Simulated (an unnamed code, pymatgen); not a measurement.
# Fe₂CuP₂: diffraction from a script

Wanted: positions, intensities and indices of the lines of Fe2CuP2. A made-up structure: cell and coordinates come from a PBEsol relaxation of a made-up starting structure.

Library: pymatgen 2026.9.24; kinematic powder X-ray diffraction, neutral independent atoms without anomalous dispersion, Lorentz-polarisation factor of an unpolarised beam without monochromator.

## Run 1: Cu Kα (mean) X-rays, λ = 1.54184 Å

File run.py:

```python
from pymatgen.analysis.diffraction.xrd import XRDCalculator
from pymatgen.core import Lattice, Structure

s = Structure.from_spacegroup(
    "I4/mmm", Lattice.tetragonal(2.64421, 17.29439),
    ["Cu", "Fe", "P"],
    [[0, 0, 0],
     [0, 0, 0.30129],
     [0.5, 0.5, 0.3714]], tol=1e-3)
print(s.composition.formula, "|", len(s), "sites | density %.3f g/cm^3" % s.density)
calc = XRDCalculator(wavelength="CuKa")
pat = calc.get_pattern(s, two_theta_range=(0, 80))
from math import pi
print("  2theta        Q        d        I  hkl")
for tt, d, i, hkls in zip(pat.x, pat.d_hkls, pat.y, pat.hkls):
    if i >= 0.1:
        print(f"{tt:8.3f} {2 * pi / d:8.4f} {d:8.4f} {i:8.2f}  " + " ".join("(" + " ".join(map(str, h["hkl"])) + ")x%d" % h["multiplicity"] for h in hkls))
```

```console
$ python run.py
```

```text
Fe4 Cu2 P4 | 10 sites | density 6.514 g/cm^3
  2theta        Q        d        I  hkl
  10.230   0.7266   8.6472    32.66  (0 0 2)x2
  20.542   1.4532   4.3236     9.22  (0 0 4)x2
  31.026   2.1798   2.8824    34.48  (0 0 6)x2
  34.308   2.4038   2.6138    40.25  (1 0 1)x8
  37.417   2.6142   2.4034    83.70  (1 0 3)x8
  41.784   2.9065   2.1618     0.87  (0 0 8)x2
  43.060   2.9910   2.1007    27.65  (1 0 5)x8
  48.701   3.3605   1.8697    78.64  (1 1 0)x4
  49.902   3.4381   1.8275     1.74  (1 1 2)x8
  50.560   3.4805   1.8052   100.00  (1 0 7)x8
  52.944   3.6331   1.7294    14.77  (0 0 10)x2
  53.387   3.6612   1.7161     3.45  (1 1 4)x8
  58.874   4.0056   1.5686    19.84  (1 1 6)x8
  59.463   4.0420   1.5545     7.57  (1 0 9)x8
  64.676   4.3597   1.4412     1.52  (0 0 12)x2
  66.068   4.4430   1.4142     0.93  (1 1 8)x8
  69.566   4.6495   1.3514     0.72  (1 0 11)x8
  71.338   4.7524   1.3221    23.10  (2 0 0)x4
  72.296   4.8076   1.3069     0.51  (2 0 2)x8
  74.777   4.9489   1.2696    19.01  (1 1 10)x8
  75.143   4.9696   1.2643     0.96  (2 0 4)x8
  77.228   5.0863   1.2353     1.86  (0 0 14)x2
  79.810   5.2285   1.2017     7.62  (2 0 6)x8
```

Run time: 1.6 s on 4 threads of Arm Neoverse V1, on a shared host, peak memory 0.19 GiB.

23 lines are printed; the strongest is 107 at 50.56° (d = 1.805 Å).

## Run 2: Cu Kα (mean) X-rays, λ = 1.54184 Å

Changes to run.py:

```diff
@@ -6 +6 @@
-    ["Cu", "Fe", "P"],
+    [{"Cu": 0.98, "Fe": 0.02}, {"Fe": 0.99, "Cu": 0.01}, "P"],
```

```console
$ python run.py
```

```text
Fe4 Cu2 P4 | 10 sites | density 6.514 g/cm^3
  2theta        Q        d        I  hkl
  10.230   0.7266   8.6472    33.25  (0 0 2)x2
  20.542   1.4532   4.3236     9.16  (0 0 4)x2
  31.026   2.1798   2.8824    34.43  (0 0 6)x2
  34.308   2.4038   2.6138    39.98  (1 0 1)x8
  37.417   2.6142   2.4034    83.69  (1 0 3)x8
  41.784   2.9065   2.1618     0.85  (0 0 8)x2
  43.060   2.9910   2.1007    27.94  (1 0 5)x8
  48.701   3.3605   1.8697    78.68  (1 1 0)x4
  49.902   3.4381   1.8275     1.79  (1 1 2)x8
  50.560   3.4805   1.8052   100.00  (1 0 7)x8
  52.944   3.6331   1.7294    14.77  (0 0 10)x2
  53.387   3.6612   1.7161     3.42  (1 1 4)x8
  58.874   4.0056   1.5686    19.81  (1 1 6)x8
  59.463   4.0420   1.5545     7.52  (1 0 9)x8
  64.676   4.3597   1.4412     1.54  (0 0 12)x2
  66.068   4.4430   1.4142     0.91  (1 1 8)x8
  69.566   4.6495   1.3514     0.73  (1 0 11)x8
  71.338   4.7524   1.3221    23.11  (2 0 0)x4
  72.296   4.8076   1.3069     0.53  (2 0 2)x8
  74.777   4.9489   1.2696    19.02  (1 1 10)x8
  75.143   4.9696   1.2643     0.96  (2 0 4)x8
  77.228   5.0863   1.2353     1.85  (0 0 14)x2
  79.810   5.2285   1.2017     7.60  (2 0 6)x8
```

Time and hardware: 1.5 s on 4 threads of Arm Neoverse V1, on a shared host, peak memory 0.19 GiB.

23 lines are printed; the strongest is 107 at 50.56° (d = 1.805 Å), with Cu on site 1 exchanged with Fe on site 2, x = 0.02.

## Run 3: Cu Kα (mean) X-rays, λ = 1.54184 Å

Changes to run.py:

```diff
@@ -6 +6 @@
-    [{"Cu": 0.98, "Fe": 0.02}, {"Fe": 0.99, "Cu": 0.01}, "P"],
+    [{"Cu": 0.8, "Fe": 0.2}, {"Fe": 0.9, "Cu": 0.1}, "P"],
```

```console
$ python run.py
```

```text
Fe4 Cu2 P4 | 10 sites | density 6.514 g/cm^3
  2theta        Q        d        I  hkl
  10.230   0.7266   8.6472    38.79  (0 0 2)x2
  20.542   1.4532   4.3236     8.62  (0 0 4)x2
  31.026   2.1798   2.8824    33.91  (0 0 6)x2
  34.308   2.4038   2.6138    37.56  (1 0 1)x8
  37.417   2.6142   2.4034    83.58  (1 0 3)x8
  41.784   2.9065   2.1618     0.66  (0 0 8)x2
  43.060   2.9910   2.1007    30.61  (1 0 5)x8
  48.701   3.3605   1.8697    79.01  (1 1 0)x4
  49.902   3.4381   1.8275     2.29  (1 1 2)x8
  50.560   3.4805   1.8052   100.00  (1 0 7)x8
  52.944   3.6331   1.7294    14.84  (0 0 10)x2
  53.387   3.6612   1.7161     3.21  (1 1 4)x8
  58.874   4.0056   1.5686    19.47  (1 1 6)x8
  59.463   4.0420   1.5545     7.06  (1 0 9)x8
  64.676   4.3597   1.4412     1.68  (0 0 12)x2
  66.068   4.4430   1.4142     0.71  (1 1 8)x8
  69.566   4.6495   1.3514     0.88  (1 0 11)x8
  71.338   4.7524   1.3221    23.21  (2 0 0)x4
  72.296   4.8076   1.3069     0.68  (2 0 2)x8
  74.777   4.9489   1.2696    19.10  (1 1 10)x8
  75.143   4.9696   1.2643     0.89  (2 0 4)x8
  77.228   5.0863   1.2353     1.81  (0 0 14)x2
  79.810   5.2285   1.2017     7.47  (2 0 6)x8
```

Run time: 1.5 s on 4 threads of Arm Neoverse V1 (shared host), peak memory 0.19 GiB.

23 lines are printed; the strongest is 107 at 50.56° (d = 1.805 Å), with Cu on site 1 exchanged with Fe on site 2, x = 0.2.

## Run 4: Cu Kα (mean) X-rays, λ = 1.54184 Å

Changes to run.py:

```diff
@@ -6 +6 @@
-    [{"Cu": 0.8, "Fe": 0.2}, {"Fe": 0.9, "Cu": 0.1}, "P"],
+    [{"Cu": 0.75, "Fe": 0.25}, {"Fe": 0.875, "Cu": 0.125}, "P"],
```

```console
$ python run.py
```

```text
Fe4 Cu2 P4 | 10 sites | density 6.514 g/cm^3
  2theta        Q        d        I  hkl
  10.230   0.7266   8.6472    40.41  (0 0 2)x2
  20.542   1.4532   4.3236     8.47  (0 0 4)x2
  31.026   2.1798   2.8824    33.76  (0 0 6)x2
  34.308   2.4038   2.6138    36.91  (1 0 1)x8
  37.417   2.6142   2.4034    83.56  (1 0 3)x8
  41.784   2.9065   2.1618     0.61  (0 0 8)x2
  43.060   2.9910   2.1007    31.38  (1 0 5)x8
  48.701   3.3605   1.8697    79.11  (1 1 0)x4
  49.902   3.4381   1.8275     2.44  (1 1 2)x8
  50.560   3.4805   1.8052   100.00  (1 0 7)x8
  52.944   3.6331   1.7294    14.85  (0 0 10)x2
  53.387   3.6612   1.7161     3.15  (1 1 4)x8
  58.874   4.0056   1.5686    19.37  (1 1 6)x8
  59.463   4.0420   1.5545     6.94  (1 0 9)x8
  64.676   4.3597   1.4412     1.73  (0 0 12)x2
  66.068   4.4430   1.4142     0.66  (1 1 8)x8
  69.566   4.6495   1.3514     0.92  (1 0 11)x8
  71.338   4.7524   1.3221    23.23  (2 0 0)x4
  72.296   4.8076   1.3069     0.72  (2 0 2)x8
  74.777   4.9489   1.2696    19.12  (1 1 10)x8
  75.143   4.9696   1.2643     0.87  (2 0 4)x8
  77.228   5.0863   1.2353     1.79  (0 0 14)x2
  79.810   5.2285   1.2017     7.44  (2 0 6)x8
```

Time and hardware: 1.4 s on 4 threads of Arm Neoverse V1, on a shared host, peak memory 0.19 GiB.

23 lines are printed; the strongest is 107 at 50.56° (d = 1.805 Å), with Cu on site 1 exchanged with Fe on site 2, x = 0.25.

## Run 5: Cu Kα (mean) X-rays, λ = 1.54184 Å

Changes to run.py:

```diff
@@ -6 +6 @@
-    [{"Cu": 0.75, "Fe": 0.25}, {"Fe": 0.875, "Cu": 0.125}, "P"],
+    [{"Cu": 0.5, "Fe": 0.5}, {"Fe": 0.75, "Cu": 0.25}, "P"],
```

```console
$ python run.py
```

```text
Fe4 Cu2 P4 | 10 sites | density 6.514 g/cm^3
  2theta        Q        d        I  hkl
  10.230   0.7266   8.6472    49.05  (0 0 2)x2
  20.542   1.4532   4.3236     7.75  (0 0 4)x2
  31.026   2.1798   2.8824    33.04  (0 0 6)x2
  34.308   2.4038   2.6138    33.69  (1 0 1)x8
  37.417   2.6142   2.4034    83.41  (1 0 3)x8
  41.784   2.9065   2.1618     0.39  (0 0 8)x2
  43.060   2.9910   2.1007    35.37  (1 0 5)x8
  48.701   3.3605   1.8697    79.57  (1 1 0)x4
  49.902   3.4381   1.8275     3.27  (1 1 2)x8
  50.560   3.4805   1.8052   100.00  (1 0 7)x8
  52.944   3.6331   1.7294    14.94  (0 0 10)x2
  53.387   3.6612   1.7161     2.87  (1 1 4)x8
  58.874   4.0056   1.5686    18.90  (1 1 6)x8
  59.463   4.0420   1.5545     6.33  (1 0 9)x8
  64.676   4.3597   1.4412     1.95  (0 0 12)x2
  66.068   4.4430   1.4142     0.43  (1 1 8)x8
  69.566   4.6495   1.3514     1.15  (1 0 11)x8
  71.338   4.7524   1.3221    23.37  (2 0 0)x4
  72.296   4.8076   1.3069     0.97  (2 0 2)x8
  74.777   4.9489   1.2696    19.24  (1 1 10)x8
  75.143   4.9696   1.2643     0.79  (2 0 4)x8
  77.228   5.0863   1.2353     1.73  (0 0 14)x2
  79.810   5.2285   1.2017     7.25  (2 0 6)x8
```

Time and hardware: 1.6 s on 4 threads of Arm Neoverse V1, with other jobs on the host, peak memory 0.19 GiB.

23 lines are printed; the strongest is 107 at 50.56° (d = 1.805 Å), with Cu on site 1 exchanged with Fe on site 2, x = 0.5.

**Reading.** The cell of run 1 is tetragonal, I4/mmm. All indices obey h+k+l=2n, so the lattice is body-centred (I). The space group sets no further condition on zones or rows. Absences alone leave I4, I-4, I4/m, I422, I4mm, I-4m2, I-42m and I4/mmm; intensities must choose among them.

[Logs are printed without paths, hosts, clocks, repeated set-up lines and the standing remarks that a program may print on its own settings, such as how far it seeks lower states.]

[A formula made up here can match a known compound.]
